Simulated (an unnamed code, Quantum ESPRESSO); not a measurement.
# InAs (001), zinc blende: biaxial strain and the free axis

A thin film takes the in-plane lattice of its substrate and is free along the normal. How do the free axis and the stress follow the misfit? The strained cell has c along the film normal; unstrained it is a = 4.3066 Å, b = 4.3066 Å, c = 6.0905 Å, α = 90.00°, β = 90.00°, γ = 90.00°, with 4 atoms.

Calculated with Quantum ESPRESSO 7.5, PBEsol, PseudoDojo 0.4.1 norm-conserving potentials, cutoff 1170 eV, Fermi–Dirac smearing 0.02 eV, k-mesh 7×7×5, no spin polarisation, no spin-orbit coupling.

Relaxed positions at 0 %:

```
atom       x       y       z
  In  0.0000  0.0000  0.0000
  In  0.5000  0.5000  0.5000
  As  0.5000  0.0000  0.7500
  As  0.0000  0.5000  0.2500
```

| ε∥ (%) | a (Å) | c (Å) | ε⊥ (%) | σ (GPa, tension positive) |
| --- | --- | --- | --- | --- |
| −3 | 4.1774 | 6.2883 | 3.248 | −2.49 |
| −2 | 4.2205 | 6.2229 | 2.173 | −1.62 |
| 0 | 4.3066 | 6.0891 | −0.022 | −0.04 |
| 1 | 4.3497 | 6.0167 | −1.211 | 0.63 |
| 2 | 4.3928 | 5.9463 | −2.367 | 1.30 |
| 3 | 4.4358 | 5.8750 | −3.538 | 1.92 |

**Question.** A film of this kind shows the reflection with d = c/4 at 2θ = 60.063° (Cu Kα1, λ = 1.5406 Å). What are its in-plane strain and stress?

Least squares with y = y0 + y1 ε + y2 ε² (ε in %) gives ε⊥ = −0.046 + (−1.1330) ε + (−0.0114) ε² and σ = −0.06 + (0.733) ε + (−0.025) ε² GPa. The linear terms put the ratio of free to applied strain at −1.133 and the biaxial modulus at 73 GPa.

Bragg's law gives c = 4λ/(2 sin θ) = 6.1565 Å, so ε⊥ = 1.084 %. Solving the quadratic for the root near zero gives ε∥ = −1.01 % and σ = −0.82 GPa. The run was made at −1 % and its stress is −0.80 GPa.

For a cubic crystal strained in (001), ε⊥/ε∥ = −R with R = 2C12/C11, the modulus is C11 + C12 − 2C12²/C11 = C11(1 + R/2 − R²/2), so C11 = 79 GPa and C12 = 45 GPa.

The negative ε² term means that the crystal stiffens in compression and softens in tension.

The same fit over all rows at other levels or in other programs gives the strain ratio = −1.142 with LDA (Quantum ESPRESSO, GBRV), −1.120 with PBEsol (Quantum ESPRESSO, GBRV) and −1.134 with PBEsol (unnamed code).

Wall times in the study that this comes from, which may hold more runs than are used here (InAs), on shared hosts:

| program | run | level | atoms | k-mesh | cutoff | hardware | runs | wall time |
| --- | --- | --- | --- | --- | --- | --- | --- | --- |
| unnamed code | cell relaxation | PBEsol | 2 | 8×8×8 | 600 eV | 8 threads of Arm Neoverse V1 | 1 | 3.2 s |
| unnamed code | cell relaxation | PBEsol | 4 | 7×7×5 | 600 eV | 8 threads of Arm Neoverse V1 | 4 | 6.6 to 9.6 s each |
| unnamed code | cell relaxation and bands | PBEsol | 4 | 7×7×5 | 600 eV | 8 threads of Arm Neoverse V1 | 3 | 15 to 18 s each |

[Logs are printed without paths, hosts, clocks, repeated set-up lines and the standing remarks that a program may print on its own settings, such as how far it seeks lower states.]
